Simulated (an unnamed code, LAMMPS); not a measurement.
# Glassy 63SiO2-22Al2O3-15ZnO (mol %) (89 atoms) in motion, part 2 of 3

Wanted: a short trajectory of glassy 63SiO2-22Al2O3-15ZnO (mol %) (89 atoms) with its pair distributions.

unnamed code; Kohn-Sham DFT, PBE, PAW (set soft_2), plane waves.

The cell: 17 Si, 12 Al, 4 Zn and 56 O. The quench rate of 20 K/ps far exceeds what a furnace or splat quench reaches. The network of bonds at the start is that of the classical potential that made the cell. Only the Γ point is sampled, in a cell whose shortest periodic width is 10 Å.

So far. Step 3 (Single point at the start): The r.m.s. force component of 0.77 eV/Å and the pressure of 7.7 GPa set the starting point.

### 4. Dynamics at 300 K

A Langevin thermostat couples each atom to a heat bath, at the price of damped dynamics. The time step is 1.0 fs.

Contents of input.yaml:

```yaml
crystal:
  lattice:
    - [10.35762, 0.0, 0.0]
    - [0.0, 10.35762, 0.0]
    - [0.0, 0.0, 10.35762]
  atoms:
    [... the 89 atom lines of step 3 ...]
kpoints:
  mp_grid: { grid: [1, 1, 1] }
hamiltonian:
  xc: pbe
scf:
  occupations: { method: fixed }
output:
  forces: true
  stress: true
md:
  timestep: 1.0
  n_steps: 364
  ensemble: nvt_langevin
  temperature: 300
  initial_velocities: maxwell_boltzmann
  seed: 9935
```

The run is started by

```console
dft run input.yaml --threads 4 --pin off --max-ram 8192MiB --backend cpu --events-out ev --progress --plain --runs-dir out
```

Numbers of over 12 decimals in the logs are rounded to 6 here.

Output:

```text
Warning: md: disabling space-group detection — thermal motion breaks the input geometry's symmetry, so no spatial operation reduces the k-mesh or symmetrises the density; time reversal is kept, so that k and −k are solved as one point where they differ and the mesh holds both, and exact exchange and, on two spinor components, a DFT+U term hold to it where the run has them: [...]
Warning: output.stress: scf.convergence.dr2_threshold = 8.9e-8 eV (the default of an md: trajectory) is looser than the 8.9e-9 eV advised for a printed stress (1e-10 eV for each atom of the cell: 89). What an SCF threshold leaves in a stress goes as its square root, and in the free energy as the threshold itself, and one threshold admits the most on a small cell: [...]
[...]
Crystal: 89 atoms, lattice volume = 1111.168 Å³
Basis set: ecut = 420 eV, 21823 PW (Γ), exchange–correlation on 144×144×144 points (8 copies of the dense FFT grid, shifted against one another)
Bands: 333, of which v1, the nominal top of the filled ones, is band 244 counted from 1 (243 counted from 0)
Symmetry: 1 space group operations
k-points: 1
[...]
SCF iter   1: F=—  HF=-62399.260786 eV  |F-HF|=—  |Δ(HF+E_count)|=         —  Δρ=2.42e-3  dr2=9.08e-2  ethr=1.77e-3  ⟨swp⟩=6.0  Hψ=1268  notcnv=0  defer=87
[...]
SCF iter  10: F=-62399.225854 eV  HF=-62399.225854 eV  |F-HF|=2.60e-8  |Δ(HF+E_count)|=   6.60e-8  Δρ=1.50e-6  dr2=2.64e-8  ethr=1.82e-11  ⟨swp⟩=4.0  Hψ=974  notcnv=0
SCF 1 converged in 10 iterations: F = -62399.225854 eV  dr2 = 2.64e-8
[...]
md step     0: t =     0.00 fs  T =   296.6 K  F+E_penalty+E_count = -62399.22585432 eV  E_kin = 3.412464 eV  P_inst = 8.0466 GPa  (10 SCF iters)
[... from here on, the SCF cycles and remarks between the steps are left out ...]
md step     1: t =     1.00 fs  T =   285.5 K  F+E_penalty+E_count = -62399.18073867 eV  E_kin = 3.284714 eV  P_inst = 8.1363 GPa  (8 SCF iters)
md step     2: t =     2.00 fs  T =   280.9 K  F+E_penalty+E_count = -62399.12080126 eV  E_kin = 3.231461 eV  P_inst = 8.2030 GPa  (8 SCF iters)
md step     3: t =     3.00 fs  T =   275.2 K  F+E_penalty+E_count = -62399.05976527 eV  E_kin = 3.165976 eV  P_inst = 8.2313 GPa  (8 SCF iters)
md step     4: t =     4.00 fs  T =   266.7 K  F+E_penalty+E_count = -62399.00499530 eV  E_kin = 3.068097 eV  P_inst = 8.2137 GPa  (8 SCF iters)
md step     5: t =     5.00 fs  T =   267.5 K  F+E_penalty+E_count = -62398.96122702 eV  E_kin = 3.077769 eV  P_inst = 8.1623 GPa  (6 SCF iters)
md step     6: t =     6.00 fs  T =   264.1 K  F+E_penalty+E_count = -62398.93183866 eV  E_kin = 3.038080 eV  P_inst = 8.0644 GPa  (6 SCF iters)
md step     7: t =     7.00 fs  T =   258.0 K  F+E_penalty+E_count = -62398.92522964 eV  E_kin = 2.967600 eV  P_inst = 7.9203 GPa  (6 SCF iters)
md step     8: t =     8.00 fs  T =   255.3 K  F+E_penalty+E_count = -62398.94470825 eV  E_kin = 2.936999 eV  P_inst = 7.7339 GPa  (6 SCF iters)
md step     9: t =     9.00 fs  T =   254.5 K  F+E_penalty+E_count = -62398.99432186 eV  E_kin = 2.927862 eV  P_inst = 7.5068 GPa  (6 SCF iters)
md step    10: t =    10.00 fs  T =   259.9 K  F+E_penalty+E_count = -62399.07475650 eV  E_kin = 2.990485 eV  P_inst = 7.2463 GPa  (8 SCF iters)
md step    11: t =    11.00 fs  T =   268.4 K  F+E_penalty+E_count = -62399.16875604 eV  E_kin = 3.087599 eV  P_inst = 6.9580 GPa  (6 SCF iters)
md step    12: t =    12.00 fs  T =   278.3 K  F+E_penalty+E_count = -62399.25478370 eV  E_kin = 3.202175 eV  P_inst = 6.6528 GPa  (6 SCF iters)
md step    13: t =    13.00 fs  T =   287.6 K  F+E_penalty+E_count = -62399.31795490 eV  E_kin = 3.308624 eV  P_inst = 6.3379 GPa  (6 SCF iters)
md step    14: t =    14.00 fs  T =   291.3 K  F+E_penalty+E_count = -62399.34907581 eV  E_kin = 3.350670 eV  P_inst = 6.0182 GPa  (6 SCF iters)
md step    15: t =    15.00 fs  T =   294.0 K  F+E_penalty+E_count = -62399.34477318 eV  E_kin = 3.382619 eV  P_inst = 5.7049 GPa  (6 SCF iters)
md step    16: t =    16.00 fs  T =   289.0 K  F+E_penalty+E_count = -62399.31229676 eV  E_kin = 3.325000 eV  P_inst = 5.3911 GPa  (6 SCF iters)
md step    17: t =    17.00 fs  T =   290.1 K  F+E_penalty+E_count = -62399.27221279 eV  E_kin = 3.336972 eV  P_inst = 5.0867 GPa  (6 SCF iters)
md step    18: t =    18.00 fs  T =   286.7 K  F+E_penalty+E_count = -62399.22758290 eV  E_kin = 3.298434 eV  P_inst = 4.7795 GPa  (6 SCF iters)
md step    19: t =    19.00 fs  T =   285.1 K  F+E_penalty+E_count = -62399.18753919 eV  E_kin = 3.280300 eV  P_inst = 4.4769 GPa  (6 SCF iters)
md step    20: t =    20.00 fs  T =   286.6 K  F+E_penalty+E_count = -62399.17090297 eV  E_kin = 3.296627 eV  P_inst = 4.1770 GPa  (8 SCF iters)
md step    21: t =    21.00 fs  T =   284.1 K  F+E_penalty+E_count = -62399.17597838 eV  E_kin = 3.268525 eV  P_inst = 3.8779 GPa  (6 SCF iters)
md step    22: t =    22.00 fs  T =   277.2 K  F+E_penalty+E_count = -62399.20127071 eV  E_kin = 3.188544 eV  P_inst = 3.5846 GPa  (6 SCF iters)
md step    23: t =    23.00 fs  T =   278.7 K  F+E_penalty+E_count = -62399.24721995 eV  E_kin = 3.206126 eV  P_inst = 3.3099 GPa  (6 SCF iters)
[...]
md step   357: t =   357.00 fs  T =   320.6 K  F+E_penalty+E_count = -62399.18276929 eV  E_kin = 3.688455 eV  P_inst = 3.4237 GPa  (6 SCF iters)
md step   358: t =   358.00 fs  T =   308.6 K  F+E_penalty+E_count = -62399.18881506 eV  E_kin = 3.549759 eV  P_inst = 3.5023 GPa  (6 SCF iters)
md step   359: t =   359.00 fs  T =   303.2 K  F+E_penalty+E_count = -62399.18802013 eV  E_kin = 3.487963 eV  P_inst = 3.5769 GPa  (6 SCF iters)
md step   360: t =   360.00 fs  T =   306.8 K  F+E_penalty+E_count = -62399.17379861 eV  E_kin = 3.528920 eV  P_inst = 3.6507 GPa  (8 SCF iters)
md step   361: t =   361.00 fs  T =   312.2 K  F+E_penalty+E_count = -62399.14767615 eV  E_kin = 3.591387 eV  P_inst = 3.7214 GPa  (6 SCF iters)
md step   362: t =   362.00 fs  T =   299.5 K  F+E_penalty+E_count = -62399.10274435 eV  E_kin = 3.445288 eV  P_inst = 3.7717 GPa  (6 SCF iters)
md step   363: t =   363.00 fs  T =   299.0 K  F+E_penalty+E_count = -62399.04220786 eV  E_kin = 3.439327 eV  P_inst = 3.8369 GPa  (6 SCF iters)
md step   364: t =   364.00 fs  T =   296.4 K  F+E_penalty+E_count = -62398.97966262 eV  E_kin = 3.409592 eV  P_inst = 3.8953 GPa  (8 SCF iters)
SCF converged after 8 iterations
Free energy (F): -62398.979663 eV
[...]
Internal energy: -62398.979663 eV  (E = F + TS)
E sigma→0 (E₀):  -62398.979663 eV
Fermi energy:    4.011363 eV
[...]
--- Forces (eV/Å), atoms counted from 1 ---
  atom   1  Si     1.70531560     0.36035834    -1.18654470
  atom   2  Si     0.50459211    -1.56917656    -1.37808555
  atom   3  Si     1.61415948    -0.87860749    -0.39504140
  atom   4  Si     1.05879217     1.58356604     1.05588845
  atom   5  Si     0.75798028     0.56889214    -0.65561543
  atom   6  Si    -1.31362581    -0.27620351     1.86149015
  atom   7  Si     0.22735519    -1.01416637     0.21205330
  atom   8  Si    -0.53670825     0.36366329     0.19751319
  atom   9  Si     1.29980062    -0.59431880    -1.75240129
  atom  10  Si     1.72680842     1.43976058    -0.09365866
  atom  11  Si     0.33993816    -0.47658296    -0.84594554
  atom  12  Si     0.53185434     0.21293882    -1.12211969
  atom  13  Si    -1.87079191     0.35257181    -1.31331386
  atom  14  Si     0.36498955    -0.51696969     1.59298023
[...]
atom  88  O     -0.11711423    -0.47943137     0.53894892
  atom  89  O     -0.95865506     0.58472831     0.61556363
  max |Σ_I F_I| component: 8.40e-5 eV/Å
--- Stress (GPa, compression-positive) ---
        5.630290      -0.255874      -0.481373
       -0.255878       3.910783      -1.100692
       -0.481375      -1.100694       1.161580
  P = ⅓ Tr σ = 3.5676 GPa (35.676 kbar)
--- MD trajectory: 364 steps, t = 0.0 → 364.0 fs ---
  final state: T = 296.4 K   F+E_penalty+E_count = -62398.97966262 eV   E_kin = 3.409592 eV
```

The job ended after 34 min (4 threads of Arm Neoverse V2, shared host; peak memory 1.4 GiB).

The program notes that the SCF threshold is loose for the stress and it switched symmetry off.

The trajectory, sampled:

```csv
time (fs),T (K),potential (meV/atom)
0.0,297,0.0
24.0,281,-0.8
49.0,293,2.0
73.0,266,-1.6
97.0,307,-3.0
121.0,308,-3.6
146.0,318,-6.0
170.0,280,2.4
194.0,297,-5.3
218.0,285,-1.6
243.0,298,-5.1
267.0,267,0.8
291.0,328,1.1
315.0,331,1.8
340.0,305,1.6
364.0,296,2.8
```

Mean square displacement from the first frame to the last: Si 0.022 Å², Al 0.034 Å², Zn 0.20 Å², O 0.054 Å².

The mean square displacement by time lag:

```csv
time lag (fs),Al (Å²),O (Å²),Si (Å²),Zn (Å²)
1.0,2.8e-5,4.5e-5,2.7e-5,1.1e-5
16.0,0.00576,0.00861,0.00485,0.00272
23.0,0.00989,0.0142,0.00756,0.00537
38.0,0.0171,0.0255,0.0117,0.0130
53.0,0.0218,0.0346,0.0151,0.0223
68.0,0.0246,0.0398,0.0174,0.0325
76.0,0.0252,0.0414,0.0181,0.0382
91.0,0.0252,0.0432,0.0188,0.0489
106.0,0.0260,0.0456,0.0203,0.0592
114.0,0.0264,0.0467,0.0208,0.0646
129.0,0.0267,0.0490,0.0218,0.0742
144.0,0.0265,0.0512,0.0232,0.0822
159.0,0.0266,0.0518,0.0238,0.0873
166.0,0.0266,0.0514,0.0236,0.0887
182.0,0.0255,0.0496,0.0229,0.0906
```

Over the second half of 364 fs the temperature averages 303 K with swings of 21 K r.m.s. From first frame to last Zn has the largest mean square displacement, 0.20 Å² at the end; the farthest move is 0.82 Å. The count of bonds goes from 131 in the first frame to 132 in the last, by one set of cutoffs: 2 pairs passed out of them and 3 came within. The run spans 0.36 ps, too short for its means to be equilibrium values.

### 5. Local order late in the run

The g(r) is a mean over the second half; what follows it is taken at the last frame.

Bonds before and after, by the cutoffs listed below:

```csv
pair,bonds before,bonds after,mean before (Å),mean after (Å),spread before (Å),spread after (Å)
O-Si,68,68,1.616,1.635,0.041,0.040
O-Al,48,49,1.761,1.796,0.068,0.086
O-Zn,15,15,2.005,2.021,0.118,0.134
```

Density 2.93 g/cm³, 12.48 Å³ an atom.

Mean of 14 frames. Pair distribution functions g(r), in bins of 0.2 Å:

```csv
r (Å),total,O-O,O-Si,O-Al,O-Zn,Si-Si,Si-Al
1.50,0.57,0.00,2.38,0.04,0.00,0.00,0.00
1.70,3.31,0.00,9.46,6.10,0.09,0.00,0.00
1.90,0.93,0.00,0.00,3.79,5.14,0.00,0.00
2.10,0.12,0.00,0.00,0.07,1.84,0.00,0.00
2.30,0.03,0.03,0.00,0.04,0.22,0.00,0.00
2.50,0.63,1.54,0.00,0.05,0.25,0.00,0.00
2.70,1.41,3.25,0.03,0.20,0.30,0.14,0.22
2.90,1.25,2.07,0.23,0.50,0.61,2.19,1.52
3.10,1.18,1.29,0.46,0.51,0.78,3.58,2.09
3.30,1.01,0.77,0.91,0.89,1.09,1.26,1.96
3.50,0.89,0.59,1.31,1.42,0.77,0.00,0.36
3.70,0.90,0.61,1.25,1.31,1.03,0.36,0.97
3.90,0.97,0.56,1.65,1.00,1.30,0.70,1.27
4.10,1.15,0.62,1.79,1.42,1.67,0.84,1.35
4.30,1.14,0.67,1.51,1.76,1.61,0.96,0.95
4.50,1.00,0.93,0.89,1.38,1.33,1.25,0.71
4.70,1.06,1.38,0.65,0.93,0.73,1.54,1.16
4.90,0.99,1.29,0.73,0.64,0.64,0.86,1.45
5.10,0.96,1.38,0.57,0.73,0.56,0.76,1.11
```

Bonds by pair of elements; cutoffs follow the first minimum of g(r), held within bounds set by covalent radii, and pairs that aren't listed don't count as bonded:

```csv
pair A-B,cutoff (Å),bonds,mean length (Å),spread (Å),shortest (Å),B about A,A about B
O-Si,2.12,68,1.64,0.04,1.56,1.21,4
O-Al,2.23,49,1.80,0.086,1.58,0.875,4.08
O-Zn,2.38,15,2.02,0.134,1.87,0.268,3.75
```

How many atoms have how many bonded neighbours:

```csv
element,mean,2,3,4,5
Al,4.08,0,0,11,1
O,2.36,36,20,0,0
Si,4,0,0,17,0
Zn,3.75,0,2,1,1
```

Bond angles, per cent of each kind in bins of 5°:

```csv
angle (°),O-Si-O,O-Al-O,Al-O-Si,O-Zn-O,Si-O-Si
65–70,0.0,0.0,0.0,4.5,0.0
70–75,0.0,0.0,0.0,4.5,0.0
75–80,0.0,2.6,0.0,4.5,0.0
80–85,0.0,2.6,0.0,0.0,0.0
85–90,0.0,5.3,0.0,0.0,0.0
90–95,1.0,7.9,0.0,13.6,0.0
95–100,3.9,5.3,0.0,9.1,0.0
100–105,25.5,14.5,0.0,4.5,0.0
105–110,28.4,17.1,3.9,18.2,0.0
110–115,20.6,15.8,7.7,9.1,0.0
115–120,13.7,11.8,7.7,4.5,9.1
120–125,5.9,6.6,11.5,9.1,4.5
125–130,1.0,4.0,23.1,0.0,9.1
130–135,0.0,2.6,19.2,0.0,9.1
135–140,0.0,1.3,7.7,0.0,13.6
140–145,0.0,1.3,3.9,4.5,18.2
145–150,0.0,0.0,0.0,4.5,13.6
150–155,0.0,0.0,3.9,4.5,0.0
155–160,0.0,0.0,7.7,0.0,9.1
160–165,0.0,0.0,3.9,0.0,4.5
165–170,0.0,0.0,0.0,0.0,9.1
170–175,0.0,1.3,0.0,4.5,0.0
```

Bond angles (no mean is given where the spread exceeds 20°):

```csv
angle,count,mean (°),spread (°)
O-Si-O,102,109,6.8
O-Al-O,76,109,15.2
Al-O-Si,26,131,13.8
O-Zn-O,22,-,-
Si-O-Si,22,142,14.2
```

Oxygen atoms by the number of network formers (Si, P, Ge, B, Al, As, Ga) bound to them:

```csv
network formers bound to O,O atoms,per cent
0,0,0
1,3,5.4
2,45,80.4
3,8,14.3
```

Network units: each former by its oxygen neighbours and how many of them bridge to another former:

```csv
former,O neighbours,bridging O,atoms
Si,4,3,2
Si,4,4,15
Al,4,4,11
Al,5,4,1
```

Bond length by coordination (bonds to H left out):

```csv
element,coordination,atoms,mean bond length (Å)
Al,4,11,1.79
Al,5,1,1.86
O,2,36,1.66
O,3,20,1.83
Zn,3,2,1.98
Zn,4,1,2.03
Zn,5,1,2.06
```

Rings of the network by King's shortest-path rule, up to 12 atoms, one path for each pair of neighbours; H, halogens, alkali and alkaline-earth atoms are left out, and the last column divides by all other atoms, bonded or not:

```csv
ring size (atoms),rings,per network atom
4,6,0.067
6,11,0.124
8,20,0.225
10,28,0.315
12,21,0.236
```

First main peaks of g(r), for some of the pairs, lie near 2.7 Å (O-O), 1.6 Å (O-Si), 1.8 Å (O-Al), 1.9 Å (O-Zn), 3.1 Å (Si-Si) and 3.1 Å (Si-Al). With the cutoffs above, 92 % of Al atoms have 4, 64 % of O atoms have 2, all Si atoms have 4 and 50 % of Zn atoms have 3 bonded neighbours. The O-Si-O angle averages 109° with a spread of 7°. Counting bonds to Si and Al alone, not to Zn, 80 % of the oxygens join two of these atoms and 5 % one; 14 % join three. The commonest Si unit has 4 oxygens, 4 of them shared with other formers (15 of 17 atoms). Rings of 10 atoms are the most common (33 % of those counted); sizes run from 4 to 12, where the search stops.

[end of part 2 of 3]

[Logs are printed without paths, hosts, clocks, repeated set-up lines and the standing remarks that a program may print on its own settings, such as how far it seeks lower states.]

[Hosts, paths, dates, database ids (printed as entryN), source tags and the programs' standing remarks are cut or masked in the printed files.]
